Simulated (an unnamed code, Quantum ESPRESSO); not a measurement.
## CsNa (Pm-3m): zone-centre phonons

Which modes does CsNa (Pm-3m) have at the zone centre?

Program: Quantum ESPRESSO 7.5. Level of theory: DFT LDA, scalar-relativistic, plane waves, JTH PAW pseudopotentials. Results are calculated unless marked as measured.

The structure was built from a prototype and need not be the compound's stable phase.

### Step 1. Set-up

It takes space group Pm-3m (No. 221, cubic). The conventional cell has a = 4.494 Å, b = 4.494 Å, c = 4.494 Å, α = 90.00°, β = 90.00°, γ = 90.00°. Nearest to Cs lie 8 Na at 3.89 Å. Nearest to Na lie 8 Cs at 3.89 Å. Farther neighbours are not listed.

Structure file:

```cif
data_structure
_symmetry_space_group_name_H-M 'P 1'
_symmetry_Int_Tables_number 1
_cell_length_a 4.4945
_cell_length_b 4.4945
_cell_length_c 4.4945
_cell_angle_alpha 90.000
_cell_angle_beta 90.000
_cell_angle_gamma 90.000
_cell_volume 90.79
loop_
_atom_site_label
_atom_site_type_symbol
_atom_site_fract_x
_atom_site_fract_y
_atom_site_fract_z
_atom_site_occupancy
Cs1 Cs 0.00000 0.00000 0.00000 1
Na2 Na 0.50000 0.50000 0.50000 1
```

### Step 2. A first look

A cheap run with smearing and empty bands tells whether the crystal has a gap, which decides between fixed occupations and smearing later on.

probe.in reads:

```
&control
   calculation = 'scf'
   prefix = 'x'
   outdir = './tmp'
   pseudo_dir = './pseudo'
   tprnfor = .true.
   tstress = .true.
   verbosity = 'high'
/
&system
   ibrav = 1
   celldm(1) = 8.49335517
   nat = 2
   ntyp = 2
   ecutwfc = 50.0
   ecutrho = 250.0
   occupations = 'smearing'
   smearing = 'gaussian'
   degauss = 0.01
/
&electrons
   conv_thr = 1.0d-07
   mixing_beta = 0.7
   electron_maxstep = 100
/
ATOMIC_SPECIES
 Cs    132.9055  Cs.upf
 Na     22.9898  Na.upf
ATOMIC_POSITIONS crystal
 Cs     0.000000000   0.000000000   0.000000000
 Na     0.500000000   0.500000000   0.500000000
K_POINTS automatic
 4 4 4 0 0 0
```

The run is started by

```sh
OMP_NUM_THREADS=1 mpirun -n 4 pw.x -nk 4 -in probe.in > probe.out
```

Log:

```text
[banners, grids, parts of the stress and lines that vanish by symmetry left out]
Program PWSCF v.7.5
     file Cs.upf: wavefunction(s)  6S 0P 5D 0D renormalized
     file Na.upf: wavefunction(s)  2S 3S 2P 3P renormalized
[...]
kinetic-energy cutoff     =      50.0000  Ry
     charge density cutoff     =     250.0000  Ry
     scf convergence threshold =      1.0E-07
[...]
Exchange-correlation= SLA PW NOGX NOGC
                           (   1   4   0   0   0   0   0)
[...]
48 Sym. Ops., with inversion, found
[...]
(     0          1          0      )
                  (     0          0          1      )
[...]
(  0.0000000  1.0000000  0.0000000 )
                  (  0.0000000  0.0000000  1.0000000 )
[...]
(     0         -1          0      )
                  (     0          0          1      )
[...]
(  0.0000000 -1.0000000  0.0000000 )
[...]
(     0          0          1      )
                  (     1          0          0      )
[...]
( -1.0000000  0.0000000  0.0000000 )
                  (  0.0000000  1.0000000  0.0000000 )
[...]
number of k points=    10  Gaussian smearing, width (Ry)=  0.0100
[...]
End of self-consistent calculation
[...]
the Fermi energy is     4.3479 ev
!    total energy              =    -511.20041448 Ry
[...]
convergence has been achieved in   5 iterations
[...]
atom    1 type  1   force =     0.00000000    0.00000000    0.00000000
     atom    2 type  2   force =     0.00000000    0.00000000    0.00000000
[...]
Total force =     0.000000     Total SCF correction =     0.000000
[...]
total   stress  (Ry/bohr**3)                   (kbar)     P=       12.36
[...]
XML data file, charge density, pseudopotentials, collected wavefunctions

   JOB DONE.
```

Run time: 2.7 s. Hardware: 4 MPI ranks of Arm Neoverse V2, shared host.

This step gave:

```yaml
volume_per_atom: 45.40 Å³
pressure: 1.236 GPa
gap_on_the_k_mesh: 0 eV
```

No gap opens on this mesh, so smearing is kept; the start stands at 1.2 GPa.

### Step 3. Relaxation

Frequencies change by per cents with a per cent of volume, so the structure is first brought to rest at this level of theory.

relax.in reads:

```
&control
   calculation = 'vc-relax'
   prefix = 'x'
   outdir = './tmp'
   pseudo_dir = './pseudo'
   tprnfor = .true.
   tstress = .true.
   forc_conv_thr = 2.0d-05
   etot_conv_thr = 1.0d-07
   nstep = 40
/
&system
   ibrav = 1
   celldm(1) = 8.49335517
   nat = 2
   ntyp = 2
   ecutwfc = 50.0
   ecutrho = 250.0
   occupations = 'smearing'
   smearing = 'mv'
   degauss = 0.02
/
&electrons
   conv_thr = 1.0d-11
   mixing_beta = 0.7
   electron_maxstep = 100
/
&ions
/
&cell
   press_conv_thr = 0.2
/
ATOMIC_SPECIES
 Cs    132.9055  Cs.upf
 Na     22.9898  Na.upf
ATOMIC_POSITIONS crystal
 Cs     0.000000000   0.000000000   0.000000000
 Na     0.500000000   0.500000000   0.500000000
K_POINTS automatic
 8 8 8 0 0 0
```

The run is started by

```sh
OMP_NUM_THREADS=1 mpirun -n 4 pw.x -nk 4 -in relax.in > relax.out
```

Log:

```text
[banners, grids, parts of the stress and lines that vanish by symmetry left out]
[banner, memory and clock lines left out]
Program PWSCF v.7.5

[...]
kinetic-energy cutoff     =      50.0000  Ry
     charge density cutoff     =     250.0000  Ry
     scf convergence threshold =      1.0E-11
[...]
energy convergence thresh.=      1.0E-07
     force convergence thresh. =      2.0E-05
     press convergence thresh. =      2.0E-01
     Exchange-correlation= SLA PW NOGX NOGC
                           (   1   4   0   0   0   0   0)
[...]
48 Sym. Ops., with inversion, found
[...]
number of k points=    35  Marzari-Vanderbilt smearing, width (Ry)=  0.0200
[...]
End of self-consistent calculation
[...]
the Fermi energy is     4.3599 ev
!    total energy              =    -511.20260200 Ry
[...]
convergence has been achieved in   8 iterations
[...]
atom    1 type  1   force =     0.00000000    0.00000000    0.00000000
     atom    2 type  2   force =     0.00000000    0.00000000    0.00000000
     Total force =     0.000000     Total SCF correction =     0.000000
[...]
total   stress  (Ry/bohr**3)                   (kbar)     P=       13.33
[...]
number of bfgs steps    =   0
[...]
CELL_PARAMETERS (alat=  8.49335517)
[...]
ATOMIC_POSITIONS (crystal)
Cs               0.0000000000        0.0000000000        0.0000000000
Na               0.5000000000        0.5000000000        0.5000000000
[...]
New effective cutoffs (rho, wfc):  248.43   49.76
[...]
End of self-consistent calculation
[...]
the Fermi energy is     4.3129 ev
!    total energy              =    -511.20297093 Ry
[...]
convergence has been achieved in  10 iterations
[...]
atom    1 type  1   force =     0.00000000    0.00000000    0.00000000
     atom    2 type  2   force =     0.00000000    0.00000000    0.00000000
     Total force =     0.000000     Total SCF correction =     0.000000
[...]
total   stress  (Ry/bohr**3)                   (kbar)     P=       12.68
[...]
number of bfgs steps    =   1
[...]
WARNING: bfgs curvature condition failed, Theta= 0.838
[...]
CELL_PARAMETERS (alat=  8.49335517)
[...]
ATOMIC_POSITIONS (crystal)
Cs               0.0000000000        0.0000000000        0.0000000000
Na               0.5000000000        0.5000000000        0.5000000000
[...]
New effective cutoffs (rho, wfc):  247.20   49.52
[...]
End of self-consistent calculation
[...]
the Fermi energy is     4.2618 ev
!    total energy              =    -511.20335753 Ry
[...]
convergence has been achieved in  12 iterations
[...]
atom    1 type  1   force =     0.00000000    0.00000000    0.00000000
     atom    2 type  2   force =     0.00000000    0.00000000    0.00000000
     Total force =     0.000000     Total SCF correction =     0.000000
[...]
total   stress  (Ry/bohr**3)                   (kbar)     P=       11.98
[...]
number of bfgs steps    =   2
[...]
CELL_PARAMETERS (alat=  8.49335517)
[...]
ATOMIC_POSITIONS (crystal)
[...]
New effective cutoffs (rho, wfc):  245.37   49.15
[...]
End of self-consistent calculation
[...]
the Fermi energy is     4.1861 ev
[...]
number of bfgs steps    =   6
[...]
the Fermi energy is     3.3609 ev
!    total energy              =    -511.20747663 Ry
[...]
convergence has been achieved in  17 iterations
[...]
atom    1 type  1   force =     0.00000000    0.00000000    0.00000000
     atom    2 type  2   force =     0.00000000    0.00000000    0.00000000
     Total force =     0.000000     Total SCF correction =     0.000000
[...]
total   stress  (Ry/bohr**3)                   (kbar)     P=        1.90
[...]
number of bfgs steps    =   7
[...]
the Fermi energy is     3.1649 ev
!    total energy              =    -511.20766441 Ry
[...]
convergence has been achieved in  18 iterations
[...]
atom    1 type  1   force =     0.00000000    0.00000000    0.00000000
     atom    2 type  2   force =     0.00000000    0.00000000    0.00000000
     Total force =     0.000000     Total SCF correction =     0.000000
[...]
total   stress  (Ry/bohr**3)                   (kbar)     P=        0.32
[...]
number of bfgs steps    =   8
[...]
New effective cutoffs (rho, wfc):  218.38   43.74
[...]
the Fermi energy is     3.1249 ev
!    total energy              =    -511.20767088 Ry
[...]
convergence has been achieved in  14 iterations
[...]
atom    1 type  1   force =     0.00000000    0.00000000    0.00000000
     atom    2 type  2   force =     0.00000000    0.00000000    0.00000000
     Total force =     0.000000     Total SCF correction =     0.000000
[...]
total   stress  (Ry/bohr**3)                   (kbar)     P=        0.03
[...]
number of bfgs steps    =   9
[...]
CELL_PARAMETERS (alat=  8.49335517)
[...]
ATOMIC_POSITIONS (crystal)
[...]
New effective cutoffs (rho, wfc):  218.27   43.72
[...]
End of self-consistent calculation
[...]
the Fermi energy is     3.1210 ev
!    total energy              =    -511.20767093 Ry
[...]
convergence has been achieved in  12 iterations
[...]
atom    1 type  1   force =     0.00000000    0.00000000    0.00000000
     atom    2 type  2   force =     0.00000000    0.00000000    0.00000000
     Total force =     0.000000     Total SCF correction =     0.000000
[...]
total   stress  (Ry/bohr**3)                   (kbar)     P=        0.00
[...]
bfgs converged in  11 scf cycles and  10 bfgs steps
[...]
End of BFGS Geometry Optimization
     Final enthalpy           =    -511.2076709290 Ry
     File ./tmp/x.bfgs deleted, as requested
[...]
CELL_PARAMETERS (alat=  8.49335517)
[...]
ATOMIC_POSITIONS (crystal)
Cs               0.0000000000        0.0000000000        0.0000000000
Na               0.5000000000        0.5000000000        0.5000000000
[...]
Final scf calculation at the relaxed structure.
[...]
kinetic-energy cutoff     =      50.0000  Ry
     charge density cutoff     =     250.0000  Ry
     scf convergence threshold =      1.0E-13
[...]
press convergence thresh. =      2.0E-01
     Exchange-correlation= SLA PW NOGX NOGC
                           (   1   4   0   0   0   0   0)
[...]
48 Sym. Ops., with inversion, found
[...]
number of k points=    35  Marzari-Vanderbilt smearing, width (Ry)=  0.0200
[...]
c_bands:  1 eigenvalues not converged
[...]
End of self-consistent calculation
[...]
the Fermi energy is     3.1210 ev
!    total energy              =    -511.21212346 Ry
[...]
convergence has been achieved in   9 iterations
[...]
atom    1 type  1   force =     0.00000000    0.00000000    0.00000000
     atom    2 type  2   force =     0.00000000    0.00000000    0.00000000
     Total force =     0.000000     Total SCF correction =     0.000000
[...]
total   stress  (Ry/bohr**3)                   (kbar)     P=       -0.54
[...]
XML data file, charge density, pseudopotentials, collected wavefunctions
```

The job ended after 83 s (4 MPI ranks).

Step by step:

```
step  energy less that of the first step (eV)  largest force (eV/Å)  pressure (GPa)  volume (Å³)
   1                                   0.0000                0.0000            1.33        90.79
   2                                  -0.0050                0.0000            1.27        91.41
   3                                  -0.0103                0.0000            1.20        92.09
   4                                  -0.0177                0.0000            1.10        93.12
   5                                  -0.0277                0.0000            0.95        94.69
   6                                  -0.0403                0.0000            0.76        97.06
   7                                  -0.0545                0.0000            0.50       100.70
   8                                  -0.0663                0.0000            0.19       106.32
   9                                  -0.0689                0.0000            0.03       110.10
  10                                  -0.0690                0.0000            0.00       110.91
  11                                  -0.0690                0.0000            0.00       110.99
  12                                  -0.1295                0.0000           -0.05       110.99
```

```
conventional cell, symmetrised  before  after   change
                         a (Å)   4.494  4.806   +6.9 %
                         b (Å)   4.494  4.806   +6.9 %
                         c (Å)   4.494  4.806   +6.9 %
              volume (Å³/atom)   45.40  55.50  +22.2 %
```

The relaxed structure:

```cif
data_structure
_symmetry_space_group_name_H-M 'P 1'
_symmetry_Int_Tables_number 1
_cell_length_a 4.8058
_cell_length_b 4.8058
_cell_length_c 4.8058
_cell_angle_alpha 90.000
_cell_angle_beta 90.000
_cell_angle_gamma 90.000
_cell_volume 110.99
loop_
_atom_site_label
_atom_site_type_symbol
_atom_site_fract_x
_atom_site_fract_y
_atom_site_fract_z
_atom_site_occupancy
Cs1 Cs 0.00000 0.00000 0.00000 1
Na2 Na 0.50000 0.50000 0.50000 1
```

The last row of the table of steps is pw.x's closing run on a basis chosen anew for the final cell, so its energy can jump.

This step gave:

* volume per atom: 55.50 Å³
* pressure: -0.05400 GPa

The volume changes by +22.2 % from the cell with which this run began.

### Step 4. Ground state

The response is built on this ground state, so it is converged far tighter than an energy would need. Smearing stays on, as the first look found no gap above 0.3 eV.

scf.in reads:

```
&control
   calculation = 'scf'
   prefix = 'x'
   outdir = './tmp'
   pseudo_dir = './pseudo'
   tprnfor = .true.
   tstress = .true.
/
&system
   ibrav = 1
   celldm(1) = 9.08156336
   nat = 2
   ntyp = 2
   ecutwfc = 50.0
   ecutrho = 250.0
   occupations = 'smearing'
   smearing = 'mv'
   degauss = 0.02
/
&electrons
   conv_thr = 1.0d-12
   mixing_beta = 0.7
   electron_maxstep = 100
/
ATOMIC_SPECIES
 Cs    132.9055  Cs.upf
 Na     22.9898  Na.upf
ATOMIC_POSITIONS crystal
 Cs     0.000000000   0.000000000   0.000000000
 Na     0.500000000   0.500000000   0.500000000
K_POINTS automatic
 8 8 8 0 0 0
```

The run is started by

```sh
OMP_NUM_THREADS=1 mpirun -n 4 pw.x -nk 4 -in scf.in > scf.out
```

Log:

```text
[banners, grids, parts of the stress and lines that vanish by symmetry left out]
[banner, memory and clock lines left out]
Program PWSCF v.7.5

[...]
kinetic-energy cutoff     =      50.0000  Ry
     charge density cutoff     =     250.0000  Ry
     scf convergence threshold =      1.0E-12
[...]
Exchange-correlation= SLA PW NOGX NOGC
                           (   1   4   0   0   0   0   0)
[...]
48 Sym. Ops., with inversion, found
[...]
number of k points=    35  Marzari-Vanderbilt smearing, width (Ry)=  0.0200
[...]
End of self-consistent calculation
[...]
the Fermi energy is     3.1210 ev
!    total energy              =    -511.21212346 Ry
[...]
convergence has been achieved in   8 iterations
[...]
atom    1 type  1   force =     0.00000000    0.00000000    0.00000000
     atom    2 type  2   force =     0.00000000    0.00000000    0.00000000
     Total force =     0.000000     Total SCF correction =     0.000000
[...]
total   stress  (Ry/bohr**3)                   (kbar)     P=       -0.54
[...]
XML data file, charge density, pseudopotentials, collected wavefunctions
```

Wall time 9 s (4 MPI ranks); 36 s of CPU time.

The cell stands at -0.054 GPa, close enough for phonons.

(Continued in part 2 of 3.)

[Host names and launcher messages were left out of these logs when they were recorded.]

[Logs are printed without paths, hosts, clocks, repeated set-up lines and the standing remarks that a program may print on its own settings, such as how far it seeks lower states.]

[Hosts, paths, dates, database ids (printed as entryN), source tags and the programs' standing remarks are cut or masked in the printed files.]
